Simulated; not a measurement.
# I(V) of Au(100) / 3.5 Å vacuum / V(100)

How does Au(100) / 3.5 Å vacuum / V(100) conduct as the bias rises, and where does the voltage fall?

Method: plane-wave DFT, LDA, PAW files; density and current solved under bias between two reservoirs (Landauer), atoms on ideal sites; PAW set soft_1.

### 1. Set-up

The cell holds 27 atoms: 12 Au and 15 V. Cell: a = 2.884 Å, b = 2.884 Å, c = 63.254 Å, α = 90.0°, β = 90.0°, γ = 90.0°. It derives from Au and V. Regions: left lead, 12 atoms (12 Au); right lead, 15 atoms (15 V). Vacuum lies along c.

### 2. Under bias

The density is solved on a 7×7 mesh with one point along the slab's normal, since vacuum closes the cell; the transmission takes a finer 20×20 mesh, because tunnelling weighs small parts of the zone. The current is taken at 300 K, and the energy step of 0.036 eV resolves that Fermi function; the density is filled with the wider smearing of 0.1 eV, which the coarser mesh needs. The outer part of each lead acts as a reservoir. Both signs of the bias are run because the two electrodes differ.

The input, input.yaml:

```yaml
crystal:
  lattice:
    - [2.8837582304, 0.0, 0.0]
    - [0.0, 2.8837582304, 0.0]
    - [0.0, 0.0, 63.2535202537]
  atoms:
    - { symbol: Au, position: [0.0, 0.0, 0.1106657775] }
    - { symbol: Au, position: [0.5, 0.5, 0.1429031138] }
    - { symbol: Au, position: [0.0, 0.0, 0.17514045] }
    - { symbol: Au, position: [0.5, 0.5, 0.2073777862] }
    - { symbol: Au, position: [0.0, 0.0, 0.2396151224] }
    - { symbol: Au, position: [0.5, 0.5, 0.2718524587] }
    - { symbol: Au, position: [0.0, 0.0, 0.3040897949] }
    - { symbol: Au, position: [0.5, 0.5, 0.3363271311] }
    - { symbol: Au, position: [0.0, 0.0, 0.3685644673] }
    - { symbol: Au, position: [0.5, 0.5, 0.4008018036] }
    - { symbol: Au, position: [0.0, 0.0, 0.4330391398] }
    - { symbol: Au, position: [0.5, 0.5, 0.465276476] }
    - { symbol: V, position: [0.5, 0.5, 0.5206093648] }
    - { symbol: V, position: [0.0, 0.0, 0.5469468546] }
    - { symbol: V, position: [0.5, 0.5, 0.5732843445] }
    - { symbol: V, position: [0.0, 0.0, 0.5996218343] }
    - { symbol: V, position: [0.5, 0.5, 0.6259593241] }
    - { symbol: V, position: [0.0, 0.0, 0.652296814] }
    - { symbol: V, position: [0.5, 0.5, 0.6786343038] }
    - { symbol: V, position: [0.0, 0.0, 0.7049717936] }
    - { symbol: V, position: [0.5, 0.5, 0.7313092835] }
    - { symbol: V, position: [0.0, 0.0, 0.7576467733] }
    - { symbol: V, position: [0.5, 0.5, 0.7839842631] }
    - { symbol: V, position: [0.0, 0.0, 0.810321753] }
    - { symbol: V, position: [0.5, 0.5, 0.8366592428] }
    - { symbol: V, position: [0.0, 0.0, 0.8629967326] }
    - { symbol: V, position: [0.5, 0.5, 0.8893342225] }
kpoints:
  mp_grid: { grid: [7, 7, 1] }
hamiltonian:
  xc: lda
  pseudopotentials: { kind: paw, paw: { folder: soft_1 }, xc_functional: pbe }
scf:
  occupations: { method: fermi_dirac, width: 0.1 }
  max_iter: 80
output:
  current_voltage:
    leads: [[5, 7], [18, 20]]
    bias: [0.5, -0.5, 1.0, -1.0]
    kmesh: [20, 20]
    de: 0.036
    electrode_ends: [11, 12]
  write_potential: true
  write_density: true
  volumetric_format: npy
  elf: true
```

The run is started by

```sh
$ dft run input.yaml --threads 4 --pin off --max-ram 15360MiB --backend cpu --events-out ev --progress --plain --runs-dir out
```

Numbers of over 12 decimals in the logs are rounded to 6 here.

Output:

```text
Engine: dft, aarch64-unknown-linux-gnu
Pseudopotentials: kind: paw
Pseudopotential: Au, paw, valence charge 19, recommended cutoff 420 eV (normal), soft_1/Au.paw
Pseudopotential: V, paw, valence charge 13, recommended cutoff 420 eV (normal), soft_1/V.paw
Functional definition: SPW92
  exchange = slater_x
  correlation = pw_c
Crystal: 27 atoms, lattice volume = 526.020 Å³
Basis set: ecut = 420 eV, 10239 PW (Γ)
Bands: 254, of which v1, the nominal top of the filled ones, is band 212 counted from 1 (211 counted from 0)
Symmetry: 8 space group operations
Space group: P4mm (ITA 99), of the structure as read, at distance tolerance 8.1e-5 Å
k-points: 10 of 49
Non-local potential: Au, projectors of the file, l = 0: 3, l = 1: 2, l = 2: 2, l = 3: 1
Non-local potential: V, projectors of the file, l = 0: 3, l = 1: 2, l = 2: 3, l = 3: 1
PAW form: soft (Blöchl's): semilocal exchange-correlation on the pseudo side does not see the compensation charge
PAW frozen core: Au, regenerated for the run's functional, and the local potential with it (the file was generated under x = pbe(κ = 0.804, μ = 0.219515), c = pbe(β = 0.066725))
PAW frozen core: V, regenerated for the run's functional, and the local potential with it (the file was generated under x = pbe(κ = 0.804, μ = 0.219515), c = pbe(β = 0.066725))
PAW one-centre angular grid: Au, 590 points (default); XC on 64 Gauss nodes
PAW one-centre angular grid: V, 590 points (default); XC on 64 Gauss nodes
Initial density: superposition of atomic densities (neutral atoms: chi_scale 0, normalization atom)
Initial wavefunctions: pseudopotential atomic-orbital guess
Functional: x = slater, c = lda
SCF iter   1: F=—  HF=-197410.189179 eV  |F-HF|=—  |Δ(HF+E_count)|=         —  Δρ=3.71e-1  dr2=1.71e5  ethr=3.10e-3  ⟨swp⟩=6.8  Hψ=9229  notcnv=0
preconditioner: auto → LDOS  [metal: Δε(μ)=0.012 eV  Ē_g=3.598 eV  σ=0.100 eV  W_gap=0.03  n_scr=168 (ndim 8)  ℏωp=23.3 eV  f_vac=0.180  D(μ)=51.32/eV (n_scr^D=604)  β→1.0]
SCF iter   2: F=—  HF=-197347.620597 eV  |F-HF|=—  |Δ(HF+E_count)|=    6.26e1  Δρ=2.16e-1  dr2=1.31e3  ethr=3.10e-3  ⟨swp⟩=4.1  Hψ=7019  notcnv=0  defer=1
SCF iter   3: F=—  HF=-197299.873556 eV  |F-HF|=—  |Δ(HF+E_count)|=    4.77e1  Δρ=5.48e-2  dr2=6.19e2  ethr=3.10e-3  ⟨swp⟩=3.1  Hψ=6721  notcnv=0  defer=3
SCF iter   4: F=—  HF=-197298.672061 eV  |F-HF|=—  |Δ(HF+E_count)|=    1.20e0  Δρ=2.83e-2  dr2=2.78e2  ethr=3.10e-3  ⟨swp⟩=2.6  Hψ=3096  notcnv=0  defer=3
SCF iter   5: F=—  HF=-197298.043387 eV  |F-HF|=—  |Δ(HF+E_count)|=   6.29e-1  Δρ=1.17e-2  dr2=8.75e1  ethr=3.10e-3  ⟨swp⟩=3.4  Hψ=3342  notcnv=0  defer=5
SCF iter   6: F=—  HF=-197297.893761 eV  |F-HF|=—  |Δ(HF+E_count)|=   1.50e-1  Δρ=7.38e-3  dr2=3.90e1  ethr=3.10e-3  ⟨swp⟩=2.0  Hψ=2760  notcnv=0  defer=5
SCF iter   7: F=—  HF=-197297.797710 eV  |F-HF|=—  |Δ(HF+E_count)|=   9.61e-2  Δρ=2.42e-3  dr2=1.37e0  ethr=3.10e-3  ⟨swp⟩=1.3  Hψ=2832  notcnv=0  defer=5
SCF iter   8: F=—  HF=-197297.758985 eV  |F-HF|=—  |Δ(HF+E_count)|=   3.87e-2  Δρ=8.51e-4  dr2=1.74e-1  ethr=3.24e-4  ⟨swp⟩=2.7  Hψ=4169  notcnv=0  defer=4
SCF iter   9: F=—  HF=-197297.757598 eV  |F-HF|=—  |Δ(HF+E_count)|=   1.39e-3  Δρ=3.36e-4  dr2=7.08e-2  ethr=4.10e-5  ⟨swp⟩=2.0  Hψ=2810  notcnv=0  defer=4
SCF iter  10: F=—  HF=-197297.757421 eV  |F-HF|=—  |Δ(HF+E_count)|=   1.78e-4  Δρ=7.66e-5  dr2=2.32e-4  ethr=1.67e-5  ⟨swp⟩=1.9  Hψ=3156  notcnv=0  defer=4
SCF iter  11: F=—  HF=-197297.757321 eV  |F-HF|=—  |Δ(HF+E_count)|=   9.99e-5  Δρ=2.65e-5  dr2=2.63e-5  ethr=5.49e-8  ⟨swp⟩=2.9  Hψ=4045  notcnv=0  defer=4
SCF iter  12: F=—  HF=-197297.757225 eV  |F-HF|=—  |Δ(HF+E_count)|=   9.57e-5  Δρ=9.21e-6  dr2=3.60e-6  ethr=6.22e-9  ⟨swp⟩=1.9  Hψ=3502  notcnv=0  defer=4
SCF iter  13: F=—  HF=-197297.757225 eV  |F-HF|=—  |Δ(HF+E_count)|=   1.47e-7  Δρ=3.56e-6  dr2=4.54e-7  ethr=8.52e-10  ⟨swp⟩=2.0  Hψ=3191  notcnv=0  defer=4
SCF iter  14: F=-197297.757225 eV  HF=-197297.757225 eV  |F-HF|=2.66e-8  |Δ(HF+E_count)|=   1.22e-9  Δρ=1.01e-6  dr2=3.43e-8  ethr=2.36e-11  ⟨swp⟩=7.7  Hψ=7502  notcnv=0
SCF 1 converged in 14 iterations: F = -197297.757225 eV  dr2 = 3.43e-8
  greatest PAW one-centre occupation: 1.001 electrons in one spin orbital (limit 2), on the Au atom at site 2 (counted from 0), in its partial waves of l = 0
bias +0 V, iteration  1: dr2 3.70e-1 eV, mean Fermi level 13.0597 eV
bias +0 V, iteration  2: dr2 7.74e-3 eV, mean Fermi level 13.0606 eV
bias +0 V, iteration  3: dr2 1.50e-3 eV, mean Fermi level 13.0642 eV
bias +0 V, iteration  4: dr2 6.25e-5 eV, mean Fermi level 13.0648 eV
bias +0 V, iteration  5: dr2 1.72e-5 eV, mean Fermi level 13.0652 eV
bias +0 V, iteration  6: dr2 2.11e-6 eV, mean Fermi level 13.0654 eV
bias +0 V, iteration  7: dr2 6.88e-8 eV, mean Fermi level 13.0654 eV
bias +0.5 V, iteration  1: dr2 1.24e2 eV, mean Fermi level 13.2414 eV
bias +0.5 V, iteration  2: dr2 2.27e1 eV, mean Fermi level 13.1453 eV
bias +0.5 V, iteration  3: dr2 1.83e-1 eV, mean Fermi level 13.0836 eV
bias +0.5 V, iteration  4: dr2 6.42e-3 eV, mean Fermi level 13.0753 eV
bias +0.5 V, iteration  5: dr2 6.80e-4 eV, mean Fermi level 13.0738 eV
bias +0.5 V, iteration  6: dr2 2.93e-5 eV, mean Fermi level 13.0740 eV
bias +0.5 V, iteration  7: dr2 1.12e-6 eV, mean Fermi level 13.0740 eV
bias +0.5 V, iteration  8: dr2 1.55e-7 eV, mean Fermi level 13.0740 eV
bias +0.5 V, iteration  9: dr2 3.69e-8 eV, mean Fermi level 13.0740 eV
bias -0.5 V, iteration  1: dr2 7.58e-1 eV, mean Fermi level 13.0535 eV
bias -0.5 V, iteration  2: dr2 2.81e-2 eV, mean Fermi level 13.0575 eV
bias -0.5 V, iteration  3: dr2 1.28e-3 eV, mean Fermi level 13.0578 eV
bias -0.5 V, iteration  4: dr2 3.17e-3 eV, mean Fermi level 13.0568 eV
bias -0.5 V, iteration  5: dr2 3.90e-4 eV, mean Fermi level 13.0573 eV
bias -0.5 V, iteration  6: dr2 1.26e-5 eV, mean Fermi level 13.0574 eV
bias -0.5 V, iteration  7: dr2 3.88e-7 eV, mean Fermi level 13.0574 eV
bias -0.5 V, iteration  8: dr2 3.75e-8 eV, mean Fermi level 13.0574 eV
[...]
bias -1 V, iteration  3: dr2 2.29e-2 eV, mean Fermi level 13.0506 eV
bias -1 V, iteration  4: dr2 4.98e-2 eV, mean Fermi level 13.0475 eV
bias -1 V, iteration  5: dr2 7.40e-3 eV, mean Fermi level 13.0494 eV
bias -1 V, iteration  6: dr2 1.54e-4 eV, mean Fermi level 13.0499 eV
bias -1 V, iteration  7: dr2 3.99e-5 eV, mean Fermi level 13.0498 eV
bias -1 V, iteration  8: dr2 1.88e-6 eV, mean Fermi level 13.0499 eV
bias -1 V, iteration  9: dr2 2.95e-7 eV, mean Fermi level 13.0499 eV
bias -1 V, iteration 10: dr2 1.96e-8 eV, mean Fermi level 13.0499 eV
transmission: 205 of 2046 steps passed
transmission: 414 of 2046 steps passed
[...]
transmission: 2046 of 2046 steps passed
WARN: The output density's exchange-correlation potential varies sharply where the density is thin. Do not read a vacuum level from v_tot or v_xc, or from such a field of the output density. On a cell that repeats whose density bears no net charge and no dipole along the vacuum's axis use v_es (v_loc + v_h of the components); under efield.dipole_correction with no amplitude use v_es + v_field, which holds any externa [...]
SCF converged after 14 iterations
Free energy (F): -197297.757225 eV
Harris-Foulkes:  -197297.757225 eV  (|F-HF|=2.66e-8)
Internal energy: -197296.825137 eV  (E = F + TS)
E sigma→0 (E₀):  -197297.291181 eV
Entropy (-TS):   -0.932088 eV (-34.522 meV/atom)
Fermi energy:    13.053733 eV
--- Per-component energies (eV) ---
  E_band       = -7011.200990
  E_kinetic    = 11350.042888
  E_local      = -757974.989021  (includes V_loc(G=0)·N_el)
  E_nonlocal   = 2552.537030
  E_hartree    = 375182.801211
  E_xc         = -4272.411296
  E_vxc        = -5300.164747  (∫ρ·V_xc dr)
  E_paw        = -129478.085507  (= ΣΔE_a)
  E_vpaw       = -8004.341155  (= ΣTr[D̂ρ^β])
  E_aug_tail   = 0.032388  (compensation charges beyond the density's cutoff)
  E_ewald      = 305331.781965
  E_core_change = 11.465204  (= ΣΔE_core)
  E_smearing   = -0.932088  (= −TS)
  E_closure    = -0.000000  (closes the sum)
  Σ components = -197297.757225   (vs F -197297.757225, Δ=0.00e0)
--- Band table (eV; the first three rows and the last of 10) ---
  k-point 0: bands = [... 208 lower, 13.1552, 13.2158, 13.2158, 13.2921, 13.3170, 13.3170, 13.3468, 13.4587, ... 38 higher]
  k-point 1: bands = [... 208 lower, 13.1606, 13.1677, 13.2013, 13.2166, 13.2236, 13.2745, 13.2846, 13.4198, ... 38 higher]
  k-point 2: bands = [... 208 lower, 12.8467, 12.8648, 12.8999, 12.9628, 12.9828, 13.1589, 13.1858, 13.4119, ... 38 higher]
  k-point 9: bands = [... 208 lower, 13.5859, 13.9031, 13.9582, 14.2153, 14.2850, 14.4749, 14.5331, 14.5941, ... 38 higher]
--- Current–voltage curve ---
  leads      : [5, 7] from 7.00 to 29.43 and [18, 20] from 32.93 to 56.25 Å, reservoirs outside 21.27 and 41.41
  electrodes : end at 29.43 and 32.93 Å
  density    : 331 bands, filled at a thermal energy of 1.000e-1 eV; current at 300 K
  bias (V)   current (A)   every other point   every other energy   edges, levels   drop (V)   electrons moved   misfit (meV)   iterations
        +0      0.0000e0            0.0000e0             0.0000e0        0.0000e0     +0.000            0.00e0          149.4   7
      +0.5     8.7735e-6           8.4463e-6            8.7828e-6       1.5746e-8     +0.426           6.14e-3          142.0   9
      -0.5    -9.1291e-6          -7.9520e-6           -9.0989e-6       3.0208e-7     -0.414          -5.63e-3          142.9   8
        +1     1.5166e-5           1.4430e-5            1.5183e-5       1.7475e-7     +0.866           6.61e-3          129.4   10
        -1    -1.4633e-5          -1.3645e-5           -1.4563e-5       2.8176e-7     -0.825          -1.06e-2          131.9   10
  At 0 V the conductance is 2.0626e-5 S, 2.4803e14 S/m².
```

Run time: 22 min. Hardware: 4 threads of Arm Neoverse V2, shared host; peak memory 4.4 GiB; 79 min of CPU time.

Reading the cycles: dr2 is the Hartree energy of the density residual (eV), the measure of convergence; HF is the Harris–Foulkes estimate of the energy, which meets the free energy F at convergence.

This run has no spin polarisation, although V can carry a moment.

Numbers from this step:

| Item | Value |
| --- | --- |
| free energy | -197297.7572 eV |
| energy at zero smearing | -197297.2912 eV |
| Fermi energy | 13.05 eV |
| conductance at 0 V | 2.48e14 S/m² |
| conductance at 0 V per cell | 0.2662 G₀ |
| current at 0.5 V | 8.77e-6 A |
| voltage drop at 0.5 V | 0.4261 V |
| current at -0.5 V | -9.13e-6 A |
| voltage drop at -0.5 V | -0.4137 V |
| current at 1 V | 1.52e-5 A |
| voltage drop at 1 V | 0.8665 V |
| current at -1 V | -1.46e-5 A |
| voltage drop at -1 V | -0.8254 V |
| cell area | 8.316 Å² |
| I/V at the lowest positive bias, per cell | 0.2265 G₀ |

Cell area 8.316 Å². The current through one cell, I by bias:

```csv
bias (V),"current through one cell, I (μA)"
-1.000,-14.6
-0.500,-9.13
0.000,0
0.500,8.77
1.000,15.2
```

Curves for up to five of the biases; the window between the two Fermi levels is ±V/2. Table of transmission per spin, zone mean by energy, zero at the mean Fermi level; read off at these points:

```csv
energy (eV),0 V,0.5 V,-0.5 V,1 V,-1 V
-0.792,-,-,-,0.221,0.0906
-0.720,-,-,-,0.203,0.0950
-0.648,-,-,-,0.241,0.113
-0.540,-,0.218,0.119,0.256,0.103
-0.468,-,0.257,0.167,0.268,0.114
-0.396,-,0.283,0.180,0.290,0.118
-0.324,-,0.275,0.173,0.273,0.120
-0.252,0.229,0.283,0.205,0.260,0.157
-0.180,0.273,0.278,0.198,0.251,0.169
-0.144,0.268,0.270,0.195,0.243,0.163
-0.072,0.255,0.255,0.224,0.204,0.183
0.000,0.272,0.232,0.237,0.157,0.200
0.072,0.256,0.177,0.262,0.165,0.199
0.144,0.231,0.177,0.251,0.165,0.217
0.252,0.205,0.192,0.267,0.132,0.236
0.324,-,0.183,0.233,0.128,0.247
0.396,-,0.161,0.198,0.126,0.239
0.468,-,0.145,0.195,0.124,0.244
0.540,-,0.131,0.219,0.130,0.199
0.648,-,-,-,0.139,0.197
0.720,-,-,-,0.170,0.220
0.792,-,-,-,0.204,0.204
```

Table of open channels of the leads at 0 V, zone mean by energy, zero at the Fermi level:

```csv
energy (eV),channels left,channels right
-0.288,0.902,1.95
-0.252,0.892,1.68
-0.216,0.912,1.97
-0.180,0.912,1.91
-0.144,0.932,1.99
-0.108,0.932,1.95
-0.072,0.932,1.91
-0.036,0.953,2.01
0.000,0.953,1.91
0.036,0.953,1.84
0.072,0.922,1.80
0.108,0.953,1.79
0.144,0.963,1.79
0.180,0.963,1.67
0.216,0.963,1.63
0.252,0.963,1.52
0.288,0.983,1.52
```

The Hartree potential energy less that at 0 V, planar mean by z:

```csv
z (Å),0.5 V (eV),-0.5 V (eV),1 V (eV),-1 V (eV)
2.5,0.105,-0.114,0.204,-0.224
5.0,0.219,-0.227,0.432,-0.450
7.5,0.250,-0.254,0.494,-0.507
10.0,0.246,-0.250,0.485,-0.501
12.5,0.234,-0.238,0.463,-0.483
15.0,0.219,-0.221,0.436,-0.453
17.5,0.212,-0.207,0.421,-0.426
20.0,0.210,-0.204,0.419,-0.409
22.5,0.205,-0.195,0.412,-0.382
25.0,0.206,-0.195,0.404,-0.375
27.5,0.196,-0.196,0.390,-0.389
30.0,0.192,-0.188,0.380,-0.382
32.5,-0.0744,0.127,0.0111,0.240
35.0,-0.160,0.146,-0.330,0.286
37.5,-0.213,0.198,-0.456,0.401
40.0,-0.213,0.214,-0.432,0.433
42.5,-0.221,0.216,-0.452,0.442
45.0,-0.225,0.222,-0.463,0.450
47.5,-0.236,0.235,-0.480,0.474
50.0,-0.240,0.240,-0.483,0.482
52.5,-0.241,0.242,-0.486,0.484
55.0,-0.241,0.242,-0.485,0.484
57.5,-0.245,0.246,-0.494,0.492
60.0,-0.164,0.162,-0.332,0.327
62.5,-0.0474,0.0423,-0.100,0.0882
```

Valence density in the ca plane at fractional y = 0.500, with atoms of Au and V within 0.2 Å of it. It is the smooth field of the valence electrons, not physical close to the nuclei.

Values in e/Å³, 5 rows by 16 columns, each cell a mean:
```
 0  0  1  0  0  0  1  0  0  0  0  0  0  0  0  0
 0  2  6  0  0  1  6  1  0  3  2  0  1  4  0  0
 0  3 10  1  0  2 11  1  0  7  5  0  3  9  0  1
 0  1  3  0  0  1  4  0  0  2  1  0  1  2  0  0
 0  0  0  0  0  0  0  0  0  0  0  0  0  0  0  0
```
Columns run along c (16.0 Å, from fractional 0.37 to 0.62 of the cell), rows up along a (2.9 Å). Atoms in or near the plane, at fractional coordinates: Au at (0.40, 0.50), Au at (0.47, 0.50), V at (0.52, 0.50), V at (0.57, 0.50).

Electrostatic potential energy in the ca plane at fractional y = 0.500, with atoms of Au and V within 0.2 Å of it. With pseudopotentials it is smooth inside the atoms' cores, unlike the true potential.

Ten even steps from '0' (-34 eV) to '9' (17 eV), each cell a mean:
```
99999888999999998889999999889999999989999999
99997435899999985347999987546899998545899998
99983001589999851004899973112699984111589985
99972000389999830002799962111489983111389984
99972000489999840002799972111599983111489984
99985213699999962125999985224799996323799997
99998767999999997678999998778999998778999999
99999999999999999999999999999999999999999999
```
Columns run along c (16.0 Å, from fractional 0.37 to 0.62 of the cell; values clipped at the 3rd and 97th percentile), rows up along a (2.9 Å). Atoms in or near the plane, at fractional coordinates: Au at (0.40, 0.50), Au at (0.47, 0.50), V at (0.52, 0.50), V at (0.57, 0.50).

ELF in the ca plane at fractional y = 0.500, with atoms of Au and V within 0.2 Å of it. It is the smooth field of the valence electrons, not physical close to the nuclei.

Values, 5 rows by 16 columns, each cell a mean:
```
0.20 0.23 0.29 0.20 0.19 0.22 0.31 0.22 0.13 0.16 0.37 0.41 0.36 0.24 0.42 0.41
0.15 0.36 0.53 0.25 0.14 0.34 0.54 0.33 0.13 0.49 0.39 0.43 0.33 0.53 0.34 0.30
0.13 0.42 0.66 0.28 0.12 0.38 0.67 0.37 0.14 0.61 0.47 0.38 0.37 0.65 0.30 0.29
0.17 0.32 0.45 0.23 0.16 0.29 0.46 0.29 0.12 0.35 0.32 0.45 0.30 0.38 0.37 0.33
0.20 0.21 0.24 0.20 0.20 0.20 0.25 0.19 0.14 0.18 0.46 0.38 0.44 0.31 0.43 0.45
```
Columns run along c (16.0 Å, from fractional 0.37 to 0.62 of the cell), rows up along a (2.9 Å). Atoms in or near the plane, at fractional coordinates: Au at (0.40, 0.50), Au at (0.47, 0.50), V at (0.52, 0.50), V at (0.57, 0.50).

The biased cycles converged, and the potential of a lead differs from one period to the next by at most 149 meV, more than the few hundredths of an eV wanted.

By hand: at 1 V the transmission averages 0.196 per spin between −V/2 and V/2, so I ≈ G0 T V = 7.748×10⁻⁵ S × 0.196 × 1 V = 1.5e-5 A, against 1.5e-5 A from the program's sum.

### 3. Differences of the sweep

This step: plane-wave DFT, LDA, PAW files; density and current solved under bias between two reservoirs (Landauer), differences of the sweep; PAW set soft_1.

Table of dI/dV by differences by bias:

```csv
bias (V),dI/dV by differences (G0 a cell)
-0.750,0.142
-0.250,0.236
0.250,0.226
0.750,0.165
```

Rectification, by row:

```csv
|V| (V),I(+V) / |I(-V)|
0.5,0.961
1,1.036
```

### 4. Outcome

```yaml
conductance_at_0_v: 2.5e14 S/m²
current_density_at_minus_1_v: -1.76e14 A/m²
current_density_at_minus_0p5_v: -1.10e14 A/m²
current_density_at_0p5_v: 1.06e14 A/m²
current_density_at_1_v: 1.82e14 A/m²
voltage_drop_at_1_v: 0.866 V
```

In words: The junction passes 1.8e14 A/m² at 1 V and has a conductance of 2.5e14 S/m² at 0 V. With 0.27 G0 per surface cell the junction lies between tunnelling and contact. 86.6 % of the bias falls between the cuts in the two leads at 1 V, the rest at the reservoirs. From 0.5 to 1 V in size, I/V changes by a factor of 0.86 on the positive branch (near linear) and 0.80 on the negative one (sublinear). At ±1 V the two directions differ by 3.6 % (5.8 % on the half mesh), too little to show a rectification. The leads' potential fails to repeat by up to 149 meV, more than the few hundredths of an eV wanted. On every other k-point the current differs by up to 13 % (at -0.5 V), so the mesh isn't converged. Spin-orbit coupling is left out, which matters for Au. V(100) is compressed by 4.7 % in plane to fit Au(100), at its own atomic volume.

[Logs are printed without paths, hosts, clocks, repeated set-up lines and the standing remarks that a program may print on its own settings, such as how far it seeks lower states.]

[Hosts, paths, dates, database ids (printed as entryN), source tags and the programs' standing remarks are cut or masked in the printed files.]
